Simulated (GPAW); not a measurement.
**Local fields in the sheet polarisability of GeSe (puckered monolayer (GeS type))**

What do local fields do to the response of GeSe (puckered monolayer (GeS type))?

Program: GPAW 26.7.0. Level of theory: PBE and many-body steps on it, plane waves. Results are calculated unless marked as measured.

Report form: the programs' logs are mostly left out.

**1. Starting point**

The cell holds 4 atoms: 2 Ge and 2 Se. Cell: a = 4.243 Å, b = 3.979 Å, c = 13.400 Å, α = 90.0°, β = 90.0°, γ = 90.0°. Vacuum lies along c.

Structure file:

```cif
data_structure
_symmetry_space_group_name_H-M 'P 1'
_symmetry_Int_Tables_number 1
_cell_length_a 4.2429
_cell_length_b 3.9785
_cell_length_c 13.4000
_cell_angle_alpha 90.000
_cell_angle_beta 90.000
_cell_angle_gamma 90.000
_cell_volume 226.20
loop_
_atom_site_label
_atom_site_type_symbol
_atom_site_fract_x
_atom_site_fract_y
_atom_site_fract_z
_atom_site_occupancy
Ge1 Ge 0.09060 0.00000 0.59000 1
Se2 Se 0.50936 0.50000 0.59766 1
Ge3 Ge 0.59060 0.50000 0.41000 1
Se4 Se 0.00936 0.00000 0.40234 1
```

The structure was relaxed with PBE. The runs that relaxed it are not among those shown.

**2. Empty states on the mesh, 8×10×1 mesh, 300 bands**

This step: GPAW 26.7.0; DFT, PBE, plane waves, PAW.

The sums over transitions need many empty states on a uniform mesh; this step solves for them.

run.py

```python
import json
import numpy as np
from gpaw.mpi import world
from gpaw import GPAW

calc = GPAW('gs.gpw').fixed_density(kpts={'size': (8, 10, 1), 'gamma': True},
    nbands=350,
    convergence={'bands': 300},
    txt='nscf.txt')
calc.write('full.gpw', mode='all')
res = {}
kpts = calc.get_ibz_k_points()
res['kpts'] = kpts
res['eigenvalues'] = [calc.get_eigenvalues(kpt=k) for k in range(len(kpts))]
res['n_electrons'] = calc.get_number_of_electrons()

if world.rank == 0:
    with open('result.json', 'w') as f:
        json.dump(res, f, default=lambda x: x.tolist())
```

Started as:

```
mpirun -n 4 gpaw python run.py
```

Elapsed: 10 min, on 4 MPI ranks of Arm Neoverse V1, shared host; peak memory 2 GiB.

Numbers from this step:

- gap: 1.150 eV
- k of the valence top: 0.375, 0, 0
- k of the conduction bottom: 0, 0.4, 0
- least direct gap: 1.187 eV
- k points computed: 30
- lowest point of the top converged band, above the valence top: 65.0538 eV

On this mesh the gap is 1.150 eV.

**3. RPA response**

The response function is computed on a frequency grid, with local fields up to the given cutoff.

This step: linear response, RPA, on PBE, plane waves, PAW.

run.py

```python
import json
import numpy as np
from gpaw.mpi import world
from gpaw.response.df import DielectricFunction

df = DielectricFunction('full.gpw',
    ecut=50,
    nbands=300,
    eta=0.2,
    frequencies={'type': 'nonlinear', 'domega0': 0.05, 'omega2': 10.0},
    intraband=False,
    truncation='2D',
    txt='df.txt')
res = {'optical': {}, 'eels': []}
for d in 'x':
    y0, y = df.get_polarizability(direction=d, xc='RPA', filename=None)
    res['optical'][d] = [y0.real, y0.imag, y.real, y.imag]
res['w'] = df.get_frequencies()
for q_c in [[0.125, 0, 0], [0.25, 0, 0], [0.5, 0, 0], [0.75, 0, 0], [1.25, 0, 0]]:
    res['eels'].append(df.get_eels_spectrum(q_c=q_c, xc='RPA', filename=None))

if world.rank == 0:
    with open('result.json', 'w') as f:
        json.dump(res, f, default=lambda x: x.tolist())
```

Started as:

```
mpirun -n 4 gpaw python run.py
```

Wall time 2.3 min (4 MPI ranks); peak memory 3.4 GiB; 9.3 min of CPU time.

This step gave:

```
static polarisability of the sheet (Å) : 8.756
the same without local fields          : 9.863
```

The static value is 8.76.

The Im polarisability of the sheet has structure finer than the step of the table below, so its rows give means over 2 eV, whole bins alone (the curve runs from 0 to 39.8 eV). Peaks (eV: height): xx, no local fields 2.2: 18.7; xx, local fields 2.4: 15.4.

RPA, broadening 0.2 eV. Im polarisability of the sheet against photon energy; means over each step:

| photon energy (eV) | xx, no local fields (Å) | xx, local fields (Å) |
| --- | --- | --- |
| 2 | 10.2 | 8.97 |
| 4 | 5.48 | 5.10 |
| 6 | 1.88 | 1.73 |
| 8 | 1.55 | 1.16 |
| 10 | 0.953 | 0.850 |
| 12 | 0.501 | 0.545 |
| 14 | 0.290 | 0.357 |
| 16 | 0.221 | 0.211 |
| 18 | 0.154 | 0.169 |
| 20 | 0.0952 | 0.142 |
| 22 | 0.0632 | 0.101 |
| 24 | 0.0488 | 0.0790 |
| 26 | 0.0403 | 0.0646 |
| 28 | 0.0305 | 0.0571 |
| 30 | 0.0236 | 0.0499 |
| 32 | 0.0172 | 0.0388 |
| 34 | 0.0115 | 0.0270 |
| 36 | 0.0105 | 0.0223 |
| 38 | 0.00979 | 0.0205 |

**4. RPA response, local-field cutoff (8×10×1 mesh, 300 bands, screening to 100 eV, broadening 0.2 eV)**

run.py: that of step 3 with these lines changed.

```diff
@@ -6,3 +6,3 @@
 df = DielectricFunction('full.gpw',
-    ecut=50,
+    ecut=100,
     nbands=300,
@@ -18,3 +18,3 @@
 res['w'] = df.get_frequencies()
-for q_c in [[0.125, 0, 0], [0.25, 0, 0], [0.5, 0, 0], [0.75, 0, 0], [1.25, 0, 0]]:
+for q_c in [[0.5, 0, 0]]:
     res['eels'].append(df.get_eels_spectrum(q_c=q_c, xc='RPA', filename=None))
```

Started as:

```
mpirun -n 4 gpaw python run.py
```

Wall time 2.6 min (4 MPI ranks); peak memory 19 GiB; 10 min of CPU time.

This step gave:

```
static polarisability of the sheet (Å) : 8.637
the same without local fields          : 9.863
```

The static value is 8.64.

**5. RPA response, fewer bands (8×10×1 mesh, 15 bands, screening to 50 eV, broadening 0.2 eV)**

run.py: that of step 4 with these lines changed.

```diff
@@ -6,4 +6,4 @@
 df = DielectricFunction('full.gpw',
-    ecut=100,
-    nbands=300,
+    ecut=50,
+    nbands=15,
     eta=0.2,
@@ -18,3 +18,3 @@
 res['w'] = df.get_frequencies()
-for q_c in [[0.5, 0, 0]]:
+for q_c in []:
     res['eels'].append(df.get_eels_spectrum(q_c=q_c, xc='RPA', filename=None))
```

Started as:

```
mpirun -n 4 gpaw python run.py
```

Elapsed: 6 s, on 4 MPI ranks; peak memory 2 GiB.

Numbers from this step:

* static polarisability of the sheet (Å): 8.286
* the same without local fields: 9.327

**6. RPA response, scissors (8×10×1 mesh, 300 bands, screening to 50 eV, broadening 0.2 eV)**

run.py: that of step 5 with these lines changed.

```diff
@@ -7,3 +7,3 @@
     ecut=50,
-    nbands=15,
+    nbands=300,
     eta=0.2,
@@ -12,2 +12,3 @@
     truncation='2D',
+    eshift=0.5,
     txt='df.txt')
```

Started as:

```
mpirun -n 4 gpaw python run.py
```

Wall time 33 s (4 MPI ranks); peak memory 3.4 GiB.

Numbers from this step:

* static polarisability of the sheet (Å): 7.305
* the same without local fields: 8.170

The static value is 7.30.

**7. RPA response, more bands than the file holds (8×10×1 mesh, 900 bands, screening to 30 eV, broadening 0.2 eV)**

run.py: that of step 6 with these lines changed.

```diff
@@ -6,4 +6,4 @@
 df = DielectricFunction('full.gpw',
-    ecut=50,
-    nbands=300,
+    ecut=30,
+    nbands=900,
     eta=0.2,
@@ -12,3 +12,2 @@
     truncation='2D',
-    eshift=0.5,
     txt='df.txt')
```

Started as:

```
mpirun -n 4 gpaw python run.py
```

It took 12 s on 4 MPI ranks; peak memory 0.67 GiB.

The run stopped with an error after 12 s.

The fault put into this input: more bands than the file holds.

**8. The runs together**

Times are wall times on 4 MPI ranks of Arm Neoverse V1, shared host, good to a factor of about two.

The polarisability of a sheet is α = (ε − 1) L / 4π, with L the height of the cell, and does not depend on L.

| run | static polarisability (Å) | without local fields | time |
| --- | --- | --- | --- |
| RPA response | 8.76 | 9.86 | 2.3 min |
| RPA response, local-field cutoff (8×10×1 mesh, 300 bands, screening to 100 eV, broadening 0.2 eV) | 8.64 | 9.86 | 2.6 min |
| RPA response, fewer bands (8×10×1 mesh, 15 bands, screening to 50 eV, broadening 0.2 eV) | 8.29 | 9.33 | 6 s |
| RPA response, scissors (8×10×1 mesh, 300 bands, screening to 50 eV, broadening 0.2 eV) | 7.30 | 8.17 | 33 s |

**9. Results**

- RPA response: static polarisability (Å) 8.76
- RPA response, local-field cutoff (8×10×1 mesh, 300 bands, screening to 100 eV, broadening 0.2 eV): static polarisability (Å) 8.64
- RPA response, fewer bands (8×10×1 mesh, 15 bands, screening to 50 eV, broadening 0.2 eV): static polarisability (Å) 8.29
- RPA response, scissors (8×10×1 mesh, 300 bands, screening to 50 eV, broadening 0.2 eV): static polarisability (Å) 7.30

In words: In the optical limit the electronic static polarisability (Å) is 8.76, against 9.86 without local fields. RPA response, local-field cutoff (8×10×1 mesh, 300 bands, screening to 100 eV, broadening 0.2 eV): static polarisability (Å) = 8.64. RPA response, fewer bands (8×10×1 mesh, 15 bands, screening to 50 eV, broadening 0.2 eV): static polarisability (Å) = 8.29. RPA response, scissors (8×10×1 mesh, 300 bands, screening to 50 eV, broadening 0.2 eV): static polarisability (Å) = 7.30. ε(0) converges slowly with a Γ-centred mesh, and this one is not shown settled. Unless a shift is named, the levels are those of the density functional, and only a kernel with a long-range part can bind an exciton.

[Paths, hosts, dates, memory and timing lines, banners, echoed tables and standing remarks are left out of the program output.]

[Logs are printed without paths, hosts, clocks, repeated set-up lines and the standing remarks that a program may print on its own settings, such as how far it seeks lower states.]

[Runs of the session that timed out or met a known fault of the program may be left out.]

[Hosts, paths, dates, database ids (printed as entryN), source tags and the programs' standing remarks are cut or masked in the printed files.]
